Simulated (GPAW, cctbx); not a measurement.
# Ba2IrS4: deformation density and structure factors from DFT

Question: by how much does bonding change the X-ray structure factors of Ba2IrS4, and what does a routine refinement make of it?

The start was made by putting kin elements into a known structure type; the compound need not exist, or be stable, in this form. All numbers below are calculated.

### 1. Find the equilibrium geometry

The density hangs on the geometry, so cell and atoms are relaxed first, with the symmetry held. The cutoff is set higher than for the density because stress converges slowly with plane waves.

Settings: GPAW 26.7.0, PBE, 570 eV, 3×3×3 k-points, Fermi–Dirac width 0.05 eV, BFGS to 0.03 eV/Å.

```text
cell
1.0
     0.000000000   -4.694000000    0.000000000
     4.694000000    0.000000000    0.000000000
    -2.347000000    2.347000000    7.896000000
Ir Ba S
1 2 4
Direct
0.000000000 0.000000000 0.000000000
0.641500000 0.641500000 0.283000000
0.358500000 0.358500000 0.717000000
0.000000000 0.500000000 0.000000000
0.844300000 0.844300000 0.688600000
0.155700000 0.155700000 0.311400000
0.500000000 0.000000000 0.000000000
```

```console
$ OMP_NUM_THREADS=1 mpirun -n 4 gpaw python run.py > gpaw.log
```

```text
BFGS:    0      -37.069497        0.497598
BFGS:    1      -37.081074        0.460088
BFGS:    2      -37.128805        0.179353
BFGS:    3      -37.131041        0.197166
...
BFGS:   11      -37.157270        0.060385
BFGS:   12      -37.157896        0.031584
BFGS:   13      -37.158055        0.025658
cell  4.8063 4.8063 8.4617  106.50 106.50 90.00
volume 179.008 A^3, largest force 0.026 eV/A, largest stress 0.11 GPa
```

After 13 steps the volume has changed by +2.9 % and the energy by -0.089 eV; the largest stress left is 0.11 GPa. It took 3.4 min on 4 cores of Arm Neoverse V2 (shared host), peak memory 1.4 GiB.

Relaxed structure: I4/mmm (no. 139), a = 4.8063 Å, b = 4.8063 Å, c = 15.4983 Å, α = 90.00°, β = 90.00°, γ = 90.00°.

```csv
atom,mult.,x,y,z
Ir1,2,0,0,0
Ba1,4,1/2,1/2,0.1397
S1,4,1/2,0,0
S2,4,1/2,1/2,0.3416
```

### 2. The all-electron density

X-rays see the whole electron density, so the PAW density is rebuilt with its core regions. Subtracting spherical free atoms from the same code cancels the cores and leaves the deformation density Δρ, the part due to bonding.

Settings: PBE, 450 eV, 4×4×4 k-points, Fermi–Dirac width 0.05 eV; primitive cell of 7 atoms.

```console
$ OMP_NUM_THREADS=1 mpirun -n 4 gpaw python run.py > gpaw.log
```

```text
|iter:   1|       0s |  -38.202436 | +0.18 |       |
|iter:   2|       2s |  -38.057296 | -1.61 | -1.17 |
|iter:   3|       4s |  -37.743773 | -1.33 | -1.25 |
...
|iter:  10|      18s |  -37.482126c| -5.81 | -3.33 |
|iter:  11|      20s |  -37.482305c| -6.85 | -3.77 |
|iter:  12|      22s |  -37.482299c| -7.79c| -4.39c|
```

```text
gpts.py:43: UserWarning: Initial realspace grid (24,24,42) inconsistent with symmetries.
gpts.py:43: UserWarning: Initial realspace grid (24,24,42) inconsistent with symmetries.
gpts.py:43: UserWarning: Initial realspace grid (24,24,42) inconsistent with symmetries.
gpts.py:43: UserWarning: Initial realspace grid (24,24,42) inconsistent with symmetries.
gpts.py:70: UserWarning: Using symmetrized grid: (42,42,42).
gpts.py:70: UserWarning: Using symmetrized grid: (42,42,42).
gpts.py:70: UserWarning: Using symmetrized grid: (42,42,42).
gpts.py:70: UserWarning: Using symmetrized grid: (42,42,42).
grid (84, 84, 84)  electrons 253.000  moved by bonding 1.374 e
deformation density beyond 0.5 A of the nuclei: max 0.207, min -0.465 e/A^3
atom        x       y       z   Voronoi charge  moment
Ir1    0.0000  0.0000  0.0000      0.188       0.00
Ba2    0.6397  0.6397  0.2795      0.186       0.00
Ba3    0.3603  0.3603  0.7205      0.186       0.00
S 4    0.0000  0.5000  0.0000     -0.093       0.00
S 5    0.8416  0.8416  0.6832     -0.187       0.00
S 6    0.1584  0.1584  0.3168     -0.187       0.00
S 7    0.5000  0.0000  0.0000     -0.093       0.00
mean inner potential of superposed free atoms 17.765 V
total magnetic moment 0.000 muB
```

Deformation density in a plane through the shortest contact of the Ir atom at the origin, in 0.01 e/Å³ (clipped at ±99); x from -1.6 to 4.0 Å, y from 2.4 down to -2.4 Å:

```text
 -1   2   6   2   .   .   5   4   1  -1  -2  -2  -2   0   3   6
 -1   1   3  -1   .  -6   2   2   0  -1  -2  -2  -2  -1   1   3
 -1   0   1   2   2   2   2   0  -1  -1  -1  -1  -1  -1   0   1
  0  -1   0   2   4   4   1  -1  -1   0   2   2   1   0  -1   0
  1   0  -3  -5 -11  -8  -4  -1   1   1   4   6   2   1   0  -3
  2   3  -5  -4   .  -9  -5  -1   4  -1  -2   .  -3   3   2  -5
  2   5  -9 -27   .   . -23  -2   6  -5   .   .  -8   3   4 -12
  2   3  -5  -4   .  -9  -5  -1   4  -1  -2   .  -3   3   2  -5
  1   0  -3  -5 -11  -8  -4  -1   1   1   4   6   2   1   0  -3
  0  -1   0   2   4   4   1  -1  -1   0   2   2   1   0  -1   0
 -1   0   1   2   2   2   2   0  -1  -1  -1  -1  -1  -1   0   1
 -1   1   3  -1   .  -6   2   2   0  -1  -2  -2  -2  -1   1   3
 -1   2   6   2   .   .   5   4   1  -1  -2  -2  -2   0   3   6
```

Atoms in or within 0.15 Å of the plane: Ir (0.0, 0.0), S (2.4, 0.0), S (0.0, 2.4), S (0.0, -2.4) Å. Dots mark points within about 0.45 Å of a nucleus; large values next to them are atomic features.

S gains most (-0.14 e) and Ir loses most (+0.19 e), in averages over each element's sites; S is the most electronegative element, but the order of the others doesn't follow electronegativity. Such charges fall far short of formal ones, since overlapping free atoms already put density on their neighbours. Along the shortest contact from the Ir atom at the map's origin, Ir–S at 2.40 Å, Δρ is +0.05 e/Å³ at the midpoint and highest, +0.06, 1.32 Å from Ir (points within 0.5 Å of a nucleus left out): little piles up between the atoms. At the midpoints of other shortest contacts it is +0.01 (Ba–S, 3.13 Å) and -0.01 (S–S, 3.40 Å) e/Å³. Point values carry grid noise of about 0.01 e/Å³. The run needed 12 iterations, 32 s.

### 3. From the density to structure factors

The Fourier components of Δρ, added to those of the free atoms, give the static X-ray structure factors; the Mott–Bethe relation turns them into the Fourier components V of the potential that fast electrons feel.

```text
static structure factors of the conventional cell: F in electrons, V (Mott-Bethe) in volts
   h  k  l      d  |F| table  |F| free   |F| DFT   change   |V| free  |V| DFT  change %
   0  0  2  7.7491   146.794   146.753   146.861    0.108     3.014    2.931     -2.8
   1  0  1  4.5906    45.654    45.507    45.699    0.192     0.072    0.020    -72.1
   0  0  4  3.8746    24.421    24.556    24.899    0.343     1.731    1.665     -3.8
   1  0  3  3.5189   257.784   257.782   257.052   -0.730     4.559    4.675      2.5
   1  1  0  3.3986   330.790   330.808   331.226    0.418     6.978    6.917     -0.9
   1  1  2  3.1124    32.854    32.697    31.773   -0.924     1.243    1.129     -9.2
   1  0  5  2.6049   200.602   200.506   200.761    0.255     3.573    3.551     -0.6
   0  0  6  2.5830   314.437   314.482   315.351    0.869     7.055    6.981     -1.1
   1  1  4  2.5550   111.138   111.442   111.830    0.389     4.189    4.156     -0.8
   2  0  0  2.4032   392.583   392.666   392.581   -0.085     8.379    8.386      0.1
   2  0  2  2.2953   120.872   120.752   120.902    0.150     2.018    2.008     -0.5
   2  1  1  2.1291    39.105    38.917    38.917    0.000     0.398    0.398     -0.0
   1  1  6  2.0565   210.175   210.080   210.064   -0.016     3.194    3.195      0.0
   2  0  4  2.0422    18.850    19.101    19.019   -0.082     0.772    0.776      0.6
```

The largest X-ray change is -0.92 e on 112, 2.8 % of |F|. For electrons V goes as (Z − F)/g², so a change of F counts against Z − F, which is small at low angle and wherever the atoms' terms cancel: |V| of 112 moves by -9.2 % (1.24 to 1.13 V) against -2.8 % in |F|. The tabulated Hartree–Fock atoms differ from the free DFT atoms by up to 0.30 e, so the choice of reference atom matters too.

### 4. Refining ordinary atoms against data with bonding

Routine crystallography fits spherical atoms. To see the bias, intensities are simulated from tabulated atoms plus the DFT change ΔF, so that bonding alone can misfit (5990 reflections of the full sphere, merged to the counts below, to 0.5 Å, 1 % proportional noise plus counting noise, assumed isotropic U as listed, Δρ smeared by the mean U) and refined with cctbx over different ranges.

| range | data | R1 | GooF | U Ir1 (true 0.0051) | U Ba1 (true 0.0058) | U S1 (true 0.0091) | U S2 (true 0.0091) | largest shift (Å) | Δρ max, min (e/Å³) |
| --- | --- | --- | --- | --- | --- | --- | --- | --- | --- |
| all data | 491 | 0.0034 | 1.00 | 0.0051 | 0.0058 | 0.0091 | 0.0091 | 0.0000 | 0.30, -0.50 |
| low resolution, d > 0.84 | 120 | 0.0027 | 1.00 | 0.0052 | 0.0058 | 0.0093 | 0.0092 | 0.0005 | 0.13, -0.20 |
| high order, d < 0.75 | 326 | 0.0040 | 1.00 | 0.0051 | 0.0058 | 0.0091 | 0.0091 | 0.0000 | 0.25, -0.31 |
| occupancies free, d > 0.7 | 196 | 0.0028 | 0.99 | 0.0051 | 0.0058 | 0.0092 | 0.0088 | 0.0003 | 0.20, -0.33 |

With all data GooF is 1.00, so at this noise the bonding hardly shows; the top residual peak lies 0.72 Å from Ir and 2.03 Å from S. No U is off by more than 3 s.u. at low resolution. With Ir1 held at 1 and the scale free, the other occupancies refine to Ba1 1.000(0.001), S1 1.002(0.003) and S2 0.995(0.003), within three s.u. of full.

### 5. Answer

Bonding moves 1.37 e in the primitive cell of Ba2IrS4 and changes the structure factors of the conventional cell in the table above by at most 0.92 e (112, 2.8 %). The shortest bond, Ir–S, has Δρ = +0.05 e/Å³ at its midpoint. With all data GooF is 1.00, so at this noise the bonding hardly shows. Limits: static density, frozen cores, no spin–orbit coupling.

[Outputs are excerpts: Python notices, other lines and further rows are left out; steps that failed or that the build refused (PBEsol, TPSS) are not shown.]

[Logs are printed without paths, hosts, clocks, repeated set-up lines and the standing remarks that a program may print on its own settings, such as how far it seeks lower states.]
